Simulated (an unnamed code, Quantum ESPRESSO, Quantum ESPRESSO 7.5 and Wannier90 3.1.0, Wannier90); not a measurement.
**Ballistic channels from Wannier functions: zigzag Ge chain, bond 2.35 Å, width 0.8 Å**

Aim: a Wannier model and the conductance steps that follow from it, for this wire: zigzag Ge chain, bond 2.35 Å, width 0.8 Å.

Method: plane-wave DFT, PBE, PseudoDojo norm-conserving pseudopotentials (cross-check by the unnamed code with PAW datasets), in Quantum ESPRESSO 7.5 and Wannier90 3.1.0.

## (1) The structure

The cell holds 2 atoms: 2 Ge. Its edges and angles: a = 9.000 Å, b = 8.000 Å, c = 4.419 Å, α = 90.0°, β = 90.0°, γ = 90.0°. Vacuum lies along a and b. The structure's axis is c.

## (2) SCF with pw.x

The input, scf.in:

```
&control
  prefix = 'scf'
  outdir = './out'
  pseudo_dir = './pseudo'
  calculation = 'scf'
  tprnfor = .true.
/
&system
  ibrav = 0
  nat = 2
  ntyp = 1
  ecutwfc = 70
  ecutrho = 280
  occupations = 'smearing'
  smearing = 'mv'
  degauss = 0.005
/
&electrons
  conv_thr = 1e-07
  mixing_beta = 0.4
  electron_maxstep = 120
  mixing_mode = 'local-TF'
/
ATOMIC_SPECIES
  Ge  72.6300  Ge.dojo-sr-pbe-0.4.1-standard.upf
CELL_PARAMETERS angstrom
  9.00000000000000 0.00000000000000 0.00000000000000
  0.00000000000000 8.00000000000000 0.00000000000000
  0.00000000000000 0.00000000000000 4.41927595879687
ATOMIC_POSITIONS crystal
  Ge  -0.044444444400 0.000000000000 0.000000000000
  Ge  0.044444444400 0.000000000000 0.500000000000
K_POINTS automatic
  1 1 16 0 0 0
```

Launch:

```bash
$ OMP_NUM_THREADS=1 mpirun -n 2 pw.x -nk 1 -in scf.in > scf.out
```

The program printed:

```text
Program PWSCF v.7.5 starts
[citation notice left out]

     Parallel version (MPI & OpenMP), running on       2 processor cores
     Number of MPI processes:                 2
     Threads/MPI process:                     1

     MPI processes distributed on     1 nodes
[...]
Current dimensions of program PWSCF are:
     Max number of different atomic species (ntypx) = 10
     Max number of k-points (npk) =  40000
     Max angular momentum in pseudopotentials (lmaxx) =  4
     Message from routine setup:
     using ibrav=0 with symmetry is DISCOURAGED, use correct ibrav instead

     R & G space division:  proc/nbgrp/npool/nimage =       2
     Subspace diagonalization in iterative solution of the eigenvalue problem:
     a serial algorithm will be used

     Parallelization info
     --------------------
     sticks:   dense  smooth     PW     G-vecs:    dense   smooth      PW
     Min        2867    2867    780                84979    84979   12131
     Max        2868    2868    781                84980    84980   12132
     Sum        5735    5735   1561               169959   169959   24263

     Using Slab Decomposition

     bravais-lattice index     =            0
     lattice parameter (alat)  =      17.0075  a.u.
     unit-cell volume          =    2147.2382 (a.u.)^3
     number of atoms/cell      =            2
     number of atomic types    =            1
     number of electrons       =        28.00
     number of Kohn-Sham states=           18
     kinetic-energy cutoff     =      70.0000  Ry
     charge density cutoff     =     280.0000  Ry
     scf convergence threshold =      1.0E-07
     mixing beta               =       0.4000
     number of iterations used =            8  local-TF  mixing
     Exchange-correlation= PBE
                           (   1   4   3   4   0   0   0)

     celldm(1)=  17.007535  celldm(2)=   0.000000  celldm(3)=   0.000000
     celldm(4)=   0.000000  celldm(5)=   0.000000  celldm(6)=   0.000000

     crystal axes: (cart. coord. in units of alat)
               a(1) = (   1.000000   0.000000   0.000000 )
               a(2) = (   0.000000   0.888889   0.000000 )
               a(3) = (   0.000000   0.000000   0.491031 )

     reciprocal axes: (cart. coord. in units 2 pi/alat)
               b(1) = (  1.000000  0.000000  0.000000 )
               b(2) = (  0.000000  1.125000  0.000000 )
               b(3) = (  0.000000  0.000000  2.036533 )

     PseudoPot. # 1 for Ge read from file:
     ./pseudo/Ge.dojo-sr-pbe-0.4.1-standard.upf
     Pseudo is Norm-conserving + core correction, Zval = 14.0
     Generated using ONCVPSP code by D. R. Hamann
     Using radial grid of 1560 points,  6 beta functions with:
                l(1) =   0
                l(2) =   0
                l(3) =   1
                l(4) =   1
                l(5) =   2
                l(6) =   2

     atomic species   valence    mass     pseudopotential
     Ge               14.00    72.63000     Ge( 1.00)

      8 Sym. Ops., with inversion, found ( 4 have fractional translation)

   Cartesian axes

     site n.     atom                  positions (alat units)
         1        Ge     tau(   1) = (  -0.0444444   0.0000000   0.0000000  )
         2        Ge     tau(   2) = (   0.0444444   0.0000000   0.2455153  )

     number of k points=     9  Marzari-Vanderbilt smearing, width (Ry)=  0.0050
                       cart. coord. in units 2pi/alat
        k(    1) = (   0.0000000   0.0000000   0.0000000), wk =   0.1250000
        k(    2) = (   0.0000000   0.0000000   0.1272833), wk =   0.2500000
        k(    3) = (   0.0000000   0.0000000   0.2545666), wk =   0.2500000
        k(    4) = (   0.0000000   0.0000000   0.3818499), wk =   0.2500000
        k(    5) = (   0.0000000   0.0000000   0.5091332), wk =   0.2500000
        k(    6) = (   0.0000000   0.0000000   0.6364165), wk =   0.2500000
        k(    7) = (   0.0000000   0.0000000   0.7636998), wk =   0.2500000
        k(    8) = (   0.0000000   0.0000000   0.8909831), wk =   0.2500000
        k(    9) = (   0.0000000   0.0000000  -1.0182663), wk =   0.1250000

     Dense  grid:   169959 G-vectors     FFT dimensions: (  96,  81,  48)

     Estimated max dynamical RAM per process >     120.92 MB

     Estimated total dynamical RAM >     241.85 MB

     Initial potential from superposition of free atoms

     starting charge      27.9984, renormalised to      28.0000

     negative rho (up, down):  1.584E-06 0.000E+00
     Starting wfcs are   18 randomized atomic wfcs

     total cpu time spent up to now is        1.9 secs

     per-process dynamical memory:    73.6 Mb

     Self-consistent Calculation

     iteration #  1     ecut=    70.00 Ry     beta= 0.40
     Davidson diagonalization with overlap
     ethr =  1.00E-02,  avg # of iterations =  5.8

     Threshold (ethr) on eigenvalues was too large:
     Diagonalizing with lowered threshold

     Davidson diagonalization with overlap
     ethr =  8.46E-05,  avg # of iterations =  6.2

     total cpu time spent up to now is       11.3 secs

     total energy              =    -357.08618470 Ry
     estimated scf accuracy    <       0.02854642 Ry

     iteration #  2     ecut=    70.00 Ry     beta= 0.40
[...]
total energy              =    -357.07915957 Ry
     estimated scf accuracy    <       0.01663143 Ry

     iteration #  3     ecut=    70.00 Ry     beta= 0.40
[...]
Minimization algorithm failed to find Fermi energy: reverting to bisection
     Possible cause: smearing is larger than the electronic band-gap.

[...]
total energy              =    -357.08057128 Ry
     estimated scf accuracy    <       0.00153201 Ry

     iteration #  4     ecut=    70.00 Ry     beta= 0.40
[...]
total energy              =    -357.08022549 Ry
     estimated scf accuracy    <       0.00084030 Ry

     iteration #  5     ecut=    70.00 Ry     beta= 0.40
[...]
Minimization algorithm failed to find Fermi energy: reverting to bisection
     Possible cause: smearing is larger than the electronic band-gap.

[...]
total energy              =    -357.08033984 Ry
     estimated scf accuracy    <       0.00012444 Ry

     iteration #  6     ecut=    70.00 Ry     beta= 0.40
[...]
negative rho (up, down):  2.437E-05 0.000E+00

[...]
total energy              =    -357.08042388 Ry
     estimated scf accuracy    <       0.00003324 Ry

     iteration #  7     ecut=    70.00 Ry     beta= 0.40
[...]
negative rho (up, down):  6.730E-06 0.000E+00

[...]
total energy              =    -357.08043322 Ry
     estimated scf accuracy    <       0.00001045 Ry

     iteration #  8     ecut=    70.00 Ry     beta= 0.40
[...]
negative rho (up, down):  2.231E-08 0.000E+00

[...]
total energy              =    -357.08043539 Ry
     estimated scf accuracy    <       0.00000212 Ry

     iteration #  9     ecut=    70.00 Ry     beta= 0.40
[...]
Minimization algorithm failed to find Fermi energy: reverting to bisection
     Possible cause: smearing is larger than the electronic band-gap.

[...]
End of self-consistent calculation

          k = 0.0000 0.0000 0.0000 ( 21235 PWs)   bands (ev):

   -27.4603 -27.3125 -27.2915 -27.2449 -27.2359 -27.2163 -27.2153 -27.2140
   -27.0950 -27.0661 -12.9047  -6.3808  -5.4099  -4.0046  -2.7740  -0.3406
     1.0707   1.2638

          k = 0.0000 0.0000 0.1273 ( 21233 PWs)   bands (ev):

   -27.4628 -27.3112 -27.3025 -27.2383 -27.2340 -27.2169 -27.2132 -27.2113
   -27.0966 -27.0644 -12.8757  -6.7189  -5.2082  -3.9745  -2.5504  -0.3751
     0.9923   1.2423

          k = 0.0000 0.0000 0.2546 ( 21222 PWs)   bands (ev):

   -27.4692 -27.3256 -27.3076 -27.2306 -27.2274 -27.2188 -27.2108 -27.1986
   -27.1010 -27.0600 -12.7888  -7.3579  -4.9172  -3.8842  -1.9414  -0.4996
     0.7536   1.1908

          k = 0.0000 0.0000 0.3818 ( 21256 PWs)   bands (ev):

   -27.4770 -27.3528 -27.3018 -27.2278 -27.2220 -27.2190 -27.2069 -27.1784
   -27.1080 -27.0545 -12.6437  -8.0524  -4.6566  -3.7344  -1.0746  -0.7536
     0.3686   1.1684

          k = 0.0000 0.0000 0.5091 ( 21232 PWs)   bands (ev):

   -27.4833 -27.3806 -27.2942 -27.2264 -27.2250 -27.2138 -27.2014 -27.1541
   -27.1171 -27.0497 -12.4403  -8.7373  -4.3946  -3.5257  -1.1345  -0.1137
    -0.0509   1.2413

          k = 0.0000 0.0000 0.6364 ( 21236 PWs)   bands (ev):

   -27.4866 -27.4073 -27.2852 -27.2321 -27.2221 -27.2113 -27.1942 -27.1289
   -27.1279 -27.0475 -12.1782  -9.3876  -4.1055  -3.2595  -1.5918  -0.6378
     1.0709   1.4215

[...]
the Fermi energy is    -2.5830 ev

!    total energy              =    -357.08043576 Ry
     estimated scf accuracy    <       0.00000007 Ry
     smearing contrib. (-TS)   =      -0.00045802 Ry
     internal energy E=F+TS    =    -357.07997774 Ry

     The total energy is F=E-TS. E is the sum of the following terms:
     one-electron contribution =    -503.57225350 Ry
     hartree contribution      =     258.56243849 Ry
     xc contribution           =     -86.98606230 Ry
     ewald contribution        =     -25.08410042 Ry

     convergence has been achieved in   9 iterations

     Forces acting on atoms (cartesian axes, Ry/au):

     atom    1 type  1   force =    -0.03549034    0.00000000    0.00000000
     atom    2 type  1   force =     0.03549034    0.00000000    0.00000000

     Total force =     0.050191     Total SCF correction =     0.001648

[...]
=------------------------------------------------------------------------------=
   JOB DONE.
=------------------------------------------------------------------------------=
```

It took 43 s on 2 MPI ranks of Intel Xeon Platinum 8259CL at 2.50GHz (Skylake/Cascade Lake), shared host; peak memory 0.31 GiB.

Numbers from this step:

| Quantity | Value |
| --- | --- |
| free energy | -4858.3268 eV |
| Fermi energy | -2.583 eV |

The program's own clock; routines nest. Time by routine:

```
  routine  wall time (s)  calls
    PWSCF          42.63      1
electrons          40.33      1
  c_bands          26.55     10
  cegterg          24.98     90
    h_psi           22.9    426
     fftw          22.54   9894
 vloc_psi          21.26    426
  mix_rho           7.46     10
 sum_band           5.42     10
     ffts           3.45    880
 init_run           1.88      1
  wfcinit           1.14      1
   calbec           0.95    462
 v_of_rho           0.93     10
```

The run needed 9 iterations to bring the estimated error under 1e-07 Ry; the largest force on any atom, held or free, is 0.91 eV/Å.

## (3) Full uniform mesh without symmetry

Wannier90 needs the states on a whole uniform mesh, listed point by point, without symmetry.

nscf.in, as its differences from the input of step 2:

```diff
@@ -1,7 +1,6 @@
 &control
-  prefix = 'scf'
+  prefix = 'nscf'
   outdir = './out'
   pseudo_dir = './pseudo'
-  calculation = 'scf'
-  tprnfor = .true.
+  calculation = 'nscf'
 /
@@ -16,5 +15,8 @@
   degauss = 0.005
+  nosym = .true.
+  noinv = .true.
+  nbnd = 28
 /
 &electrons
-  conv_thr = 1e-07
+  conv_thr = 1e-09
   mixing_beta = 0.4
@@ -22,2 +24,3 @@
   mixing_mode = 'local-TF'
+  diago_full_acc = .true.
 /
@@ -32,3 +35,11 @@
   Ge  0.044444444400 0.000000000000 0.500000000000
-K_POINTS automatic
-  1 1 16 0 0 0
+K_POINTS crystal
+8
+  0.0000000000 0.0000000000 0.0000000000 0.125
+  0.0000000000 0.0000000000 0.1250000000 0.125
+  0.0000000000 0.0000000000 0.2500000000 0.125
+  0.0000000000 0.0000000000 0.3750000000 0.125
+  0.0000000000 0.0000000000 0.5000000000 0.125
+  0.0000000000 0.0000000000 0.6250000000 0.125
+  0.0000000000 0.0000000000 0.7500000000 0.125
+  0.0000000000 0.0000000000 0.8750000000 0.125
```

Launch:

```bash
$ cp -r out/scf.save out/nscf.save
$ cp out/scf.xml out/nscf.xml
$ OMP_NUM_THREADS=1 mpirun -n 2 pw.x -nk 1 -in nscf.in > nscf.out
```

The program printed:

```text
[banner, memory and clock lines left out]
Program PWSCF v.7.5 starts
[citation notice left out]

[...]
bravais-lattice index     =            0
     lattice parameter (alat)  =      17.0075  a.u.
     unit-cell volume          =    2147.2382 (a.u.)^3
     number of atoms/cell      =            2
     number of atomic types    =            1
     number of electrons       =        28.00
     number of Kohn-Sham states=           28
     kinetic-energy cutoff     =      70.0000  Ry
     charge density cutoff     =     280.0000  Ry
     Exchange-correlation= PBE
                           (   1   4   3   4   0   0   0)

[...]
PseudoPot. # 1 for Ge read from file:
     ./pseudo/Ge.dojo-sr-pbe-0.4.1-standard.upf
     Pseudo is Norm-conserving + core correction, Zval = 14.0
     Generated using ONCVPSP code by D. R. Hamann
     Using radial grid of 1560 points,  6 beta functions with:
                l(1) =   0
                l(2) =   0
                l(3) =   1
                l(4) =   1
                l(5) =   2
                l(6) =   2

     atomic species   valence    mass     pseudopotential
     Ge               14.00    72.63000     Ge( 1.00)

     No symmetry found

[...]
number of k points=     8  Marzari-Vanderbilt smearing, width (Ry)=  0.0050
[...]
Dense  grid:   169959 G-vectors     FFT dimensions: (  96,  81,  45)

     The potential is recalculated from file :
     ./out/nscf.save/charge-density

     Starting wfcs are   18 randomized atomic wfcs +   10 random wfcs

     Band Structure Calculation
     Davidson diagonalization with overlap
     c_bands:  1 eigenvalues not converged
     c_bands:  1 eigenvalues not converged

     ethr =  3.57E-12,  avg # of iterations = 76.4

     End of band structure calculation

          k = 0.0000 0.0000 0.0000 ( 21235 PWs)   bands (ev):

   -27.4584 -27.3105 -27.2896 -27.2429 -27.2340 -27.2142 -27.2132 -27.2119
   -27.0930 -27.0642 -12.9028  -6.3797  -5.4081  -4.0030  -2.7721  -0.3393
     1.0721   1.2653   2.4156   3.0762   3.5467   3.8686   4.0772   4.1502
     5.2434   5.7429   5.8570   6.0850

          k = 0.0000 0.0000 0.2546 ( 21222 PWs)   bands (ev):

   -27.4674 -27.3237 -27.3057 -27.2287 -27.2254 -27.2167 -27.2087 -27.1966
   -27.0991 -27.0581 -12.7869  -7.3563  -4.9158  -3.8826  -1.9394  -0.4984
     0.7551   1.1923   2.3102   3.1940   3.5244   3.6666   3.7891   4.8902
     5.3608   5.9652   6.3719   6.5482

[...]
the Fermi energy is    -2.8848 ev
     (compare with:    -2.5830 eV, computed in scf)

[...]
```

Wall time 51 s (2 MPI ranks); peak memory 0.2 GiB.

Numbers from this step:

```
Fermi energy : -2.885 eV
```

The program's own clock; routines nest. Time by routine:

```
     routine  wall time (s)  calls
       PWSCF          50.08      1
   electrons          49.34      1
     c_bands          49.34      1
     cegterg          47.77     34
       h_psi          39.41    653
    vloc_psi          36.64    653
        fftw          32.21  14216
h_psi:calbec            1.4    653
      calbec            1.4    653
  add_vuspsi           1.04    653
     cdiaghg           0.65    619
    init_run           0.62      1
      hinit0           0.42      1
         fft            0.4     11
```

(Continued in part 2 of 5.)

[Logs are printed without paths, hosts, clocks, repeated set-up lines and the standing remarks that a program may print on its own settings, such as how far it seeks lower states.]

[Hosts, paths, dates, database ids (printed as entryN), source tags and the programs' standing remarks are cut or masked in the printed files.]

[Maps of the electrostatic potential energy from the unnamed code leave out the sawtooth potential of an applied field or a dipole correction, so their vacuum need not be flat; planar profiles and work functions include it.]
